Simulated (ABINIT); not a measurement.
# SiTe2 (Fm-3m): phonons by linear response, part 3 of 3

How does SiTe2 (Fm-3m) vibrate, and is this structure a minimum?

ABINIT 10.8.3; DFT LDA, scalar-relativistic, plane waves, HGH norm-conserving pseudopotentials.

So far. Step 7 (Linear response at Γ): The acoustic modes at Γ come out as far as 0.4 cm⁻¹ from zero, where they should vanish, a small numerical error. Step 8 (Modes with the sum rule): The rule moves no optical mode by more than 0.1 cm⁻¹. The relaxed cell has a = 6.814 Å (conventional setting).

The structure was built from a prototype and need not be the compound's stable phase.

## 9. Phonons on a q mesh

Linear response treats each wavevector in the unit cell, with no supercell; the 2×2×2 mesh fixes the range of the force constants to be had.

File dfpt_q.abi:

```
ndtset 2

# wavevectors
qpt1 0.5 0.0 0.0
qpt2 0.5 0.5 0.0

# displacements
getwfk_filepath "gso_WFK"
getwfq_filepath "gso_WFK"
kptopt 3
nqpt 1
rfphon 1
rfatpol 1 3
rfdir 1 1 1
tolvrs 1.0d-10
prtwf 0

# basis, mesh and filling
ecut 20.0
ixc 7
ngkpt 6 6 6
nshiftk 1
shiftk 0.0 0.0 0.0
istwfk *1
occopt 6
tsmear 0.01
nband 14
nstep 100
diemac 1000000.0
prtebands 0
prtgsr 0
useylm 1

# cell and atoms
acell 3*1.0 Angstrom
rprim 
    0.0 3.406832057 3.406832057
    3.406832057 0.0 3.406832057
    3.406832057 3.406832057 0.0
ntypat 2
znucl 14 52
natom 3
typat 1 2 2
xred 
    0.0 0.0 0.0
    0.25 0.25 0.25
    0.75 0.75 0.75
pp_dirpath "./pseudo"
pseudos "Si.hgh, Te.hgh"
```

Command:

```console
> OMP_NUM_THREADS=1 mpirun -n 2 abinit dfpt_q.abi > dfpt_q.log
```

Numbers of over 12 decimals in the logs are rounded to 6 here.

dfpt_q.abo, the main output file:

```text
[banners, grids, parts of the stress and lines that vanish by symmetry left out]
- input  file    -> dfpt_q.abi
- output file    -> dfpt_q.abo
- root for input  files -> dfpt_qi
[...]
DATASET    1 : space group Fm -3 m (#225); Bravais cF (face-center cubic)
[...]
nfft =       64000          nkpt =         216
[...]
DATASET    2 : space group Fm -3 m (#225); Bravais cF (face-center cubic)
[...]
nfft =       64000          nkpt =         216
[...]
== DATASET  1 ==================================================================
[...]
cutoff_energies: {ecut:  20.0, pawecutdg:  -1.0, }
[...]
Exchange-correlation functional for the present dataset will be:
  LDA: Perdew-Wang 92 LSD fit to Ceperley-Alder data - ixc=7
[...]
Perturbation : displacement of atom   1   along direction   1
[...]
-ETOT  1   1034.7442662507      8.933E+02 3.086E+00 9.024E+06
 ETOT  2   147.81415882423     -8.869E+02 1.392E+00 9.571E+05
 ETOT  3   7.299070     -1.405E+02 1.076E-01 5.927E+04
 ETOT  4   1.182794     -6.116E+00 1.439E-02 2.674E+03
 ETOT  5  0.929314     -2.535E-01 3.124E-03 1.204E+01
[...]
At SCF step   13       vres2   =  2.21E-11 < tolvrs=  1.00E-10 =>converged.
[...]
Perturbation : displacement of atom   1   along direction   2
[...]
-ETOT  1   58.591787080432     -6.486E+01 1.907E+00 1.765E+05
[...]
At SCF step   10       vres2   =  2.15E-11 < tolvrs=  1.00E-10 =>converged.
[...]
Perturbation : displacement of atom   2   along direction   1
[...]
-ETOT  1   2338.9382523623      1.998E+03 2.908E+00 2.117E+07
[...]
At SCF step   14       vres2   =  6.34E-11 < tolvrs=  1.00E-10 =>converged.
[...]
Perturbation : displacement of atom   2   along direction   2
[...]
-ETOT  1   101.31819675083     -1.990E+02 1.518E+00 3.223E+05
[...]
At SCF step   12       vres2   =  3.56E-11 < tolvrs=  1.00E-10 =>converged.
[...]
Phonon wavevector (reduced coordinates) :  0.50000  0.00000  0.00000
 Phonon energies in Hartree :
[...]
Phonon frequencies in cm-1    :
- -4.719473E+01  8.585077E+00  8.585077E+00  5.057977E+01  7.540646E+01
-  7.540646E+01  1.039267E+02  1.039267E+02  1.165107E+02
[...]
== DATASET  2 ==================================================================
[...]
cutoff_energies: {ecut:  20.0, pawecutdg:  -1.0, }
[...]
Exchange-correlation functional for the present dataset will be:
  LDA: Perdew-Wang 92 LSD fit to Ceperley-Alder data - ixc=7
[...]
Perturbation : displacement of atom   1   along direction   1
[...]
-ETOT  1   597.41684793205      4.623E+02 2.365E+00 3.961E+06
[...]
At SCF step   12       vres2   =  3.47E-11 < tolvrs=  1.00E-10 =>converged.
[...]
Perturbation : displacement of atom   2   along direction   1
[...]
-ETOT  1   798.96023341243      4.724E+02 1.802E+00 5.342E+06
[...]
ETOT 12   1.411003     -1.694E-11 2.172E-14 2.373E-10
 ETOT 13   1.411003      4.547E-12 2.148E-15 9.391E-11
 At SCF step   13       vres2   =  9.39E-11 < tolvrs=  1.00E-10 =>converged.
[...]
Phonon wavevector (reduced coordinates) :  0.50000  0.50000  0.00000
 Phonon energies in Hartree :
[...]
Phonon frequencies in cm-1    :
- -7.860479E+01 -1.842109E+01 -1.842109E+01  3.942222E+01  3.942222E+01
-  9.979288E+01  1.096073E+02  1.096073E+02  1.146568E+02
[...]
strten1     0.0000000000E+00  0.0000000000E+00  0.0000000000E+00
           strten2     0.0000000000E+00  0.0000000000E+00  0.0000000000E+00
================================================================================
```

Run time: 15 min. Hardware: 2 MPI ranks of Intel Xeon at 2.70GHz, shared host; 30 min of CPU time.

Numbers from this step:

```yaml
lowest_mode_on_the_q_mesh_acoustic_ones_at_the_zone_centre_apart: -78.6 cm⁻¹
```

Frequencies (cm⁻¹) before the sum rule at the irreducible wavevectors but Γ, which is solved apart; negative means imaginary. Frequencies by wavevector:

| q (fractions) | star | mode 1 | mode 2 | mode 3 | mode 4 | mode 5 | mode 6 | mode 7 | mode 8 | mode 9 |
| --- | --- | --- | --- | --- | --- | --- | --- | --- | --- | --- |
| 0.5 0 0 | 4 | -47.19 | 8.59 | 8.59 | 50.58 | 75.41 | 75.41 | 103.9 | 103.9 | 116.5 |
| 0.5 0.5 0 | 3 | -78.6 | -18.42 | -18.42 | 39.42 | 39.42 | 99.79 | 109.6 | 109.6 | 114.7 |

## 10. Interpolated phonon bands

anaddb transforms the dynamical matrices to force constants and back along the path; points of the mesh come back as solved, but for the sum rule and, in polar crystals, the LO-TO term at Γ; the rest is interpolation.

File anaddb.abi:

```
ddb_filepath "all_DDB"
output_file "anaddb.abo"
outdata_prefix "anaddb"
ifcflag 1
ngqpt 2 2 2
nqshft 1
q1shft 0.0 0.0 0.0
asr 1
chneut 0
dipdip 0
dipquad 0
quadquad 0
enunit 0
eivec 0
nph1l 62
qph1l 
    0.0 0.0 0.0 1.0
    0.05 0.0 0.05 1.0
    0.1 0.0 0.1 1.0
    0.15 0.0 0.15 1.0
    0.2 0.0 0.2 1.0
    0.25 0.0 0.25 1.0
    0.3 0.0 0.3 1.0
    0.35 0.0 0.35 1.0
    0.4 0.0 0.4 1.0
    0.45 0.0 0.45 1.0
    0.5 0.0 0.5 1.0
    0.5125 0.025 0.5125 1.0
    0.525 0.05 0.525 1.0
    0.5375 0.075 0.5375 1.0
    0.55 0.1 0.55 1.0
    0.5625 0.125 0.5625 1.0
    0.575 0.15 0.575 1.0
    0.5875 0.175 0.5875 1.0
    0.6 0.2 0.6 1.0
    0.6125 0.225 0.6125 1.0
    0.625 0.25 0.625 1.0
    0.375 0.375 0.75 1.0
    0.3375 0.3375 0.675 1.0
    0.3 0.3 0.6 1.0
    0.2625 0.2625 0.525 1.0
    0.225 0.225 0.45 1.0
    0.1875 0.1875 0.375 1.0
    0.15 0.15 0.3 1.0
    0.1125 0.1125 0.225 1.0
    0.075 0.075 0.15 1.0
    0.0375 0.0375 0.075 1.0
    0.0 0.0 0.0 1.0
    0.05 0.05 0.05 1.0
    0.1 0.1 0.1 1.0
    0.15 0.15 0.15 1.0
    0.2 0.2 0.2 1.0
    0.25 0.25 0.25 1.0
    0.3 0.3 0.3 1.0
    0.35 0.35 0.35 1.0
    0.4 0.4 0.4 1.0
    0.45 0.45 0.45 1.0
    0.5 0.5 0.5 1.0
    0.5 0.475 0.525 1.0
    0.5 0.45 0.55 1.0
    0.5 0.425 0.575 1.0
    0.5 0.4 0.6 1.0
    0.5 0.375 0.625 1.0
    0.5 0.35 0.65 1.0
    0.5 0.325 0.675 1.0
    0.5 0.3 0.7 1.0
    0.5 0.275 0.725 1.0
    0.5 0.25 0.75 1.0
    0.5 0.225 0.725 1.0
    0.5 0.2 0.7 1.0
    0.5 0.175 0.675 1.0
    0.5 0.15 0.65 1.0
    0.5 0.125 0.625 1.0
    0.5 0.1 0.6 1.0
    0.5 0.075 0.575 1.0
    0.5 0.05 0.55 1.0
    0.5 0.025 0.525 1.0
    0.5 0.0 0.5 1.0
```

File mrgddb.in:

```
all_DDB
merged
3
dfpt_gammao_DDB
dfpt_qo_DS1_DDB
dfpt_qo_DS2_DDB
```

Command:

```console
> mrgddb < mrgddb.in > mrgddb.log
> OMP_NUM_THREADS=1 anaddb anaddb.abi > anaddb.log
```

anaddb.abo, the main output file:

```text
[banners, grids, parts of the stress and lines that vanish by symmetry left out]
-outvars_anaddb: echo values of input variables ----------------------

 Flags :
[...]
Phonon wavevector (reduced coordinates) :  0.00000  0.00000  0.00000
 Phonon energies in Hartree :
[...]
Phonon frequencies in cm-1    :
-  0.000000E+00  0.000000E+00  0.000000E+00  1.010039E+02  1.010039E+02
-  1.010039E+02  1.047176E+02  1.047176E+02  1.047176E+02
[...]
Phonon wavevector (reduced coordinates) :  0.05000  0.00000  0.05000
 Phonon energies in Hartree :
[...]
Phonon frequencies in cm-1    :
- -3.921874E+00 -3.921874E+00  1.438250E+01  9.764499E+01  9.764499E+01
-  9.876235E+01  1.053004E+02  1.069551E+02  1.069551E+02
[...]
Phonon wavevector (reduced coordinates) :  0.10000  0.00000  0.10000
 Phonon energies in Hartree :
[...]
Phonon frequencies in cm-1    :
- -7.086201E+00 -7.086201E+00  2.854199E+01  9.190771E+01  9.190771E+01
-  9.202066E+01  1.068964E+02  1.093590E+02  1.093590E+02
[...]
Phonon wavevector (reduced coordinates) :  0.15000  0.00000  0.15000
 Phonon energies in Hartree :
[...]
Phonon frequencies in cm-1    :
- -8.664478E+00 -8.664478E+00  4.225389E+01  8.064732E+01  8.499567E+01
-  8.499567E+01  1.091013E+02  1.108205E+02  1.108205E+02
[...]
Phonon wavevector (reduced coordinates) :  0.20000  0.00000  0.20000
 Phonon energies in Hartree :
[...]
Phonon frequencies in cm-1    :
- -7.443943E+00 -7.443943E+00  5.527360E+01  6.401512E+01  7.702899E+01
-  7.702899E+01  1.113876E+02  1.113876E+02  1.113985E+02
  Phonon wavevector (reduced coordinates) :  0.25000  0.00000  0.25000
 Phonon energies in Hartree :
[...]
Phonon frequencies in cm-1    :
-  5.401251E+00  5.401251E+00  3.898794E+01  6.730991E+01  6.805118E+01
-  6.805118E+01  1.112821E+02  1.112821E+02  1.133223E+02
  Phonon wavevector (reduced coordinates) :  0.30000  0.00000  0.30000
 Phonon energies in Hartree :
[...]
Phonon frequencies in cm-1    :
- -3.104785E+01  1.273168E+01  1.273168E+01  5.822104E+01  5.822104E+01
-  7.801444E+01  1.108155E+02  1.108155E+02  1.145847E+02
  Phonon wavevector (reduced coordinates) :  0.35000  0.00000  0.35000
 Phonon energies in Hartree :
[...]
Phonon frequencies in cm-1    :
- -5.589566E+01  1.603700E+01  1.603700E+01  4.840459E+01  4.840459E+01
-  8.700043E+01  1.102885E+02  1.102885E+02  1.151280E+02
  Phonon wavevector (reduced coordinates) :  0.40000  0.00000  0.40000
 Phonon energies in Hartree :
[...]
Phonon frequencies in cm-1    :
- -6.916962E+01  1.155167E+01  1.155167E+01  4.151834E+01  4.151834E+01
-  9.387735E+01  1.098904E+02  1.098904E+02  1.151046E+02
  Phonon wavevector (reduced coordinates) :  0.45000  0.00000  0.45000
 Phonon energies in Hartree :
[...]
Phonon frequencies in cm-1    :
- -7.632128E+01 -1.356173E+01 -1.356173E+01  3.954356E+01  3.954356E+01
-  9.826507E+01  1.096723E+02  1.096723E+02  1.148206E+02
  Phonon wavevector (reduced coordinates) :  0.50000  0.00000  0.50000
 Phonon energies in Hartree :
[...]
Phonon frequencies in cm-1    :
- -7.860584E+01 -1.842228E+01 -1.842228E+01  3.942013E+01  3.942013E+01
-  9.979205E+01  1.096067E+02  1.096067E+02  1.146568E+02
  Phonon wavevector (reduced coordinates) :  0.51250  0.02500  0.51250
 Phonon energies in Hartree :
[...]
Phonon frequencies in cm-1    :
- -7.849309E+01 -1.796860E+01 -1.794525E+01  3.914157E+01  3.940039E+01
-  9.969242E+01  1.095807E+02  1.096217E+02  1.146067E+02
  Phonon wavevector (reduced coordinates) :  0.52500  0.05000  0.52500
 Phonon energies in Hartree :
[...]
Phonon frequencies in cm-1    :
- -7.815538E+01 -1.654495E+01 -1.644756E+01  3.830414E+01  3.934472E+01
-  9.939452E+01  1.095033E+02  1.096674E+02  1.144572E+02
  Phonon wavevector (reduced coordinates) :  0.53750  0.07500  0.53750
 Phonon energies in Hartree :
[...]
Phonon frequencies in cm-1    :
- -7.759437E+01 -1.389793E+01 -1.365398E+01  3.690179E+01  3.926374E+01
-  9.890127E+01  1.093757E+02  1.097463E+02  1.142102E+02
[...]
Phonon wavevector (reduced coordinates) :  0.50000  0.47500  0.52500
 Phonon energies in Hartree :
[...]
Phonon frequencies in cm-1    :
- -4.683420E+01 -1.176267E+01  1.021146E+01  5.308968E+01  7.438596E+01
-  7.471643E+01  1.040192E+02  1.042027E+02  1.163635E+02
  Phonon wavevector (reduced coordinates) :  0.50000  0.45000  0.55000
 Phonon energies in Hartree :
[...]
Phonon frequencies in cm-1    :
- -4.589816E+01 -2.455980E+01  1.413966E+01  5.845358E+01  7.138340E+01
-  7.284752E+01  1.042753E+02  1.049177E+02  1.159461E+02
  Phonon wavevector (reduced coordinates) :  0.50000  0.42500  0.57500
 Phonon energies in Hartree :
[...]
Phonon frequencies in cm-1    :
- -4.481484E+01 -3.348704E+01  1.920394E+01  6.373338E+01  6.654474E+01
-  7.071755E+01  1.046484E+02  1.058199E+02  1.153274E+02
  Phonon wavevector (reduced coordinates) :  0.50000  0.40000  0.60000
 Phonon energies in Hartree :
[...]
Phonon frequencies in cm-1    :
- -4.415367E+01 -4.011453E+01  2.476607E+01  6.008845E+01  6.408952E+01
-  7.265208E+01  1.050891E+02  1.066627E+02  1.146110E+02
  Phonon wavevector (reduced coordinates) :  0.50000  0.37500  0.62500
 Phonon energies in Hartree :
[...]
Phonon frequencies in cm-1    :
- -4.510206E+01 -4.434417E+01  3.017729E+01  5.236549E+01  6.057019E+01
-  7.763674E+01  1.055441E+02  1.072718E+02  1.139200E+02
  Phonon wavevector (reduced coordinates) :  0.50000  0.35000  0.65000
 Phonon energies in Hartree :
[...]
Phonon frequencies in cm-1    :
- -4.881914E+01 -4.545541E+01  3.414846E+01  4.444844E+01  5.654636E+01
-  8.248317E+01  1.059483E+02  1.075514E+02  1.133710E+02
[...]
Phonon wavevector (reduced coordinates) :  0.50000  0.02500  0.52500
 Phonon energies in Hartree :
[...]
Phonon frequencies in cm-1    :
- -7.837992E+01 -1.815437E+01 -1.678703E+01  3.865785E+01  3.958005E+01
-  9.959619E+01  1.094666E+02  1.097229E+02  1.145565E+02
  Phonon wavevector (reduced coordinates) :  0.50000  0.00000  0.50000
 Phonon energies in Hartree :
[...]
Phonon frequencies in cm-1    :
- -7.860584E+01 -1.842228E+01 -1.842228E+01  3.942013E+01  3.942013E+01
-  9.979205E+01  1.096067E+02  1.096067E+02  1.146568E+02
-
```

It took 0.74 s on 1 thread.

Read from the output:

```
lowest frequency on the path : -78.61 cm⁻¹
```

Anaddb. The phonon branches at the labelled points (cm⁻¹):

| point | branch 1 | branch 2 | branch 3 | branch 4 | branch 5 | branch 6 | branch 7 | branch 8 | branch 9 |
| --- | --- | --- | --- | --- | --- | --- | --- | --- | --- |
| Γ | 0 | 0 | 0 | 101 | 101 | 101 | 105 | 105 | 105 |
| halfway | 5 | 5 | 39 | 67 | 68 | 68 | 111 | 111 | 113 |
| X | -79 | -18 | -18 | 39 | 39 | 100 | 110 | 110 | 115 |
| halfway | -76 | 7 | 8 | 32 | 39 | 97 | 109 | 110 | 113 |
| U | -68 | -7 | 32 | 32 | 40 | 91 | 107 | 110 | 112 |
| jump to K | -68 | -7 | 32 | 32 | 40 | 91 | 107 | 110 | 112 |
| halfway | -30 | 42 | 47 | 47 | 74 | 75 | 105 | 105 | 117 |
| Γ | 0 | 0 | 0 | 101 | 101 | 101 | 105 | 105 | 105 |
| halfway | 24 | 24 | 26 | 62 | 84 | 84 | 106 | 106 | 114 |
| L | -47 | 9 | 9 | 51 | 75 | 75 | 104 | 104 | 116 |
| halfway | -45 | -44 | 30 | 52 | 61 | 78 | 106 | 107 | 114 |
| W | -55 | -51 | 7 | 47 | 47 | 93 | 106 | 106 | 113 |
| halfway | -73 | -12 | 13 | 29 | 43 | 96 | 107 | 112 | 112 |
| X | -79 | -18 | -18 | 39 | 39 | 100 | 110 | 110 | 115 |

The phonon branches as a text plot (rows in cm⁻¹):

```
    113 |  **************************    ************************
    105 |****          *****************************************
     97 | *       *******           **  **                *******
     89 |  **    *       ***      ***    ***            **
     81 |   *** *           *    ***      * ***       **
     72 |                    ****          *   *******
     64 |    ***               * *          *       ***
     56 |    ** *            **              *    ** ****
     48 |        *          *****             ****     * *****
     40 |   *  *  **********    **                      *   * ***
     32 |  *           * **    * ***                  ***    *
     23 |               *           *     *****      *        *
     15 | *     ****     *          *    **  * **  **    *
      7 |      *       *             *  *        **       **
     -1 |**                          ***
     -9 |  ****           *         *             *         ** *
    -17 |           ***      **   **                         ****
    -26 |                  **    *            *    *
    -34 |       *               *              *    *       *
    -42 |                    ***                *  *****
    -50 |                   *                    **    *****
    -58 |        *         *                             ***
    -66 |         **     **                                 **
    -75 |           *****                                     ***
         Γ           X  U|K            Γ         L        W     X
```

The path dips to 79i cm⁻¹.

## 11. Density of states

Sums over the zone need many more wavevectors than were solved, so the interpolation is sampled on a dense mesh.

File anaddb.abi:

```
ddb_filepath "all_DDB"
output_file "anaddb.abo"
outdata_prefix "anaddb"
ifcflag 1
ngqpt 2 2 2
nqshft 1
q1shft 0.0 0.0 0.0
asr 1
chneut 0
dipdip 0
dipquad 0
quadquad 0
prtdos 2
ng2qpt 11 11 11
dosdeltae 4.5563e-06
ntemper 11
temperinc 100.0
tempermin 0.0
```

Command:

```console
> OMP_NUM_THREADS=1 anaddb anaddb.abi > anaddb.log
```

anaddb.abo, the main output file:

```text
-outvars_anaddb: echo values of input variables ----------------------

 Flags :
     ifcflag         1
 Miscellaneous information :
         asr         1
      chneut         0
 Interatomic Force Constants Inputs :
      dipdip         0
     dipquad         0
    quadquad         0
      ifcana         0
      ifcout         0
 Description of grid 1 :
        brav         1
       ngqpt         2         2         2
      nqshft         1
      q1shft
                     0.00000000E+00  0.00000000E+00  0.00000000E+00
 Phonon DOS information :
   dosdeltae  4.55630000E-06
    dossmear  4.55633525E-06
 Description of grid 2 (Fourier interp. or BZ sampling):
      ng2qpt        11        11        11
      ngrids         4
      q2shft         0.00000000E+00  0.00000000E+00  0.00000000E+00

================================================================================

 read the DDB information and perform some checks

  ==== Info on the Cryst% object ====
 Real(R)+Recip(G) space primitive vectors, cartesian coordinates (Bohr,Bohr^-1):
 R(1)=  0.0000000  6.4379795  6.4379795  G(1)= -0.0776641  0.0776641  0.0776641
 R(2)=  6.4379795  0.0000000  6.4379795  G(2)=  0.0776641 -0.0776641  0.0776641
 R(3)=  6.4379795  6.4379795  0.0000000  G(3)=  0.0776641  0.0776641 -0.0776641
 Unit cell volume ucvol=  5.3367735E+02 bohr^3
 Angles (23,13,12)=  6.00000000E+01  6.00000000E+01  6.00000000E+01 degrees
 Time-reversal symmetry is present
 Reduced atomic positions [iatom, xred, symbol]:
    1)    0.0000000  0.0000000  0.0000000  Si
    2)    0.2500000  0.2500000  0.2500000  Te
    3)    0.7500000  0.7500000  0.7500000  Te

 DDB file with 3 blocks has been read.

================================================================================

 Calculation of the interatomic forces

       Homogeneous q point set in the B.Z.
 Grid q points  :        8
  1)   0.00000000E+00  0.00000000E+00  0.00000000E+00
  2)   5.00000000E-01  0.00000000E+00  0.00000000E+00
  3)   0.00000000E+00  5.00000000E-01  0.00000000E+00
  4)   5.00000000E-01  5.00000000E-01  0.00000000E+00
  5)   0.00000000E+00  0.00000000E+00  5.00000000E-01
  6)   5.00000000E-01  0.00000000E+00  5.00000000E-01
  7)   0.00000000E+00  5.00000000E-01  5.00000000E-01
  8)   5.00000000E-01  5.00000000E-01  5.00000000E-01

 The interatomic forces have been obtained

================================================================================

 Calculation of phonon density of states

 Average speed of sound partial sums:     0.4728027905E-03 (at units)
-                                   =           1.0343 [km/s]

 Debye frequency from partial sums:     0.2271977865E-03 (Ha)
-                                 =     0.1494889623E+01 (THz)
-Debye temperature from partial sums:     0.7174338666E+02 (K)

 Average speed of sound:     0.3573591051E-04 (at units)
-                      =           0.0782 [km/s]

 Debye frequency from DOS:     0.1717231778E-04 (Ha)
-                        =     0.1129884232E+00 (THz)
-Debye temperature from DOS:     0.5422589073E+01 (K)

-
```

Wall time 0.84 s (1 thread).

Read from the output:

| Quantity | Value |
| --- | --- |
| share of modes beyond 3i cm⁻¹ on the dense interpolated mesh | 0.1739 |

The phonon density of states has structure finer than the step of the table below, so its rows give means over 10 cm⁻¹, whole bins alone (the curve runs from -109 to 146 cm⁻¹). Peaks (cm⁻¹: height): 72.4: 0.107, 106.4: 0.553, 115.4: 0.315.

Tetrahedra. The phonon density of states by wavenumber; means over each step:

| wavenumber (cm⁻¹) | phonon density of states (1/cm⁻¹/cell) |
| --- | --- |
| -90 | 0 |
| -80 | 6.5e-4 |
| -70 | 0.00920 |
| -60 | 0.0186 |
| -50 | 0.0238 |
| -40 | 0.0292 |
| -30 | 0.0323 |
| -20 | 0.0209 |
| -10 | 0.0177 |
| 0 | 0.0173 |
| 10 | 0.0218 |
| 20 | 0.0427 |
| 30 | 0.0497 |
| 40 | 0.0512 |
| 50 | 0.0606 |
| 60 | 0.0612 |
| 70 | 0.0545 |
| 80 | 0.0535 |
| 90 | 0.0330 |
| 100 | 0.0224 |
| 110 | 0.238 |
| 120 | 0.0361 |
| 130 | 0 |

## 12. Results

```yaml
space_group_after_relaxation: Fm-3m
volume_per_atom: 26.4 Å³
highest_optical_zone_centre_mode_no_lo_to_term: 104.7 cm⁻¹
lowest_optical_zone_centre_mode: 101 cm⁻¹
q_mesh: 2×2×2
lowest_mode_on_the_q_mesh_acoustic_ones_at_the_zone_centre_apart: -78.6 cm⁻¹
imaginary_modes_on_the_q_mesh: yes
```

In words: SiTe2 (Fm-3m) is unstable: a mode solved on the 2×2×2 mesh is imaginary, 79i cm⁻¹; its spectrum reaches 117 cm⁻¹. At the LDA level the optical modes of SiTe2 (Fm-3m) at the zone centre run from 101 to 105 cm⁻¹. The most unstable solved mode lies at q = (0.5, 0.5, 0), on the zone boundary, so the distortion that it points to doubles the cell. These are harmonic frequencies at zero temperature: anharmonic shifts and linewidths and thermal expansion are left out. Spin-orbit coupling is left out, which can matter for the heavy elements here. In a metal the frequencies hang on the k mesh and the smearing, most of all near Kohn anomalies. The structure is a hypothetical one, built on a prototype.

[Host names and launcher messages were left out of these logs when they were recorded.]

[Logs are printed without paths, hosts, clocks, repeated set-up lines and the standing remarks that a program may print on its own settings, such as how far it seeks lower states.]

[Hosts, paths, dates, database ids (printed as entryN), source tags and the programs' standing remarks are cut or masked in the printed files.]
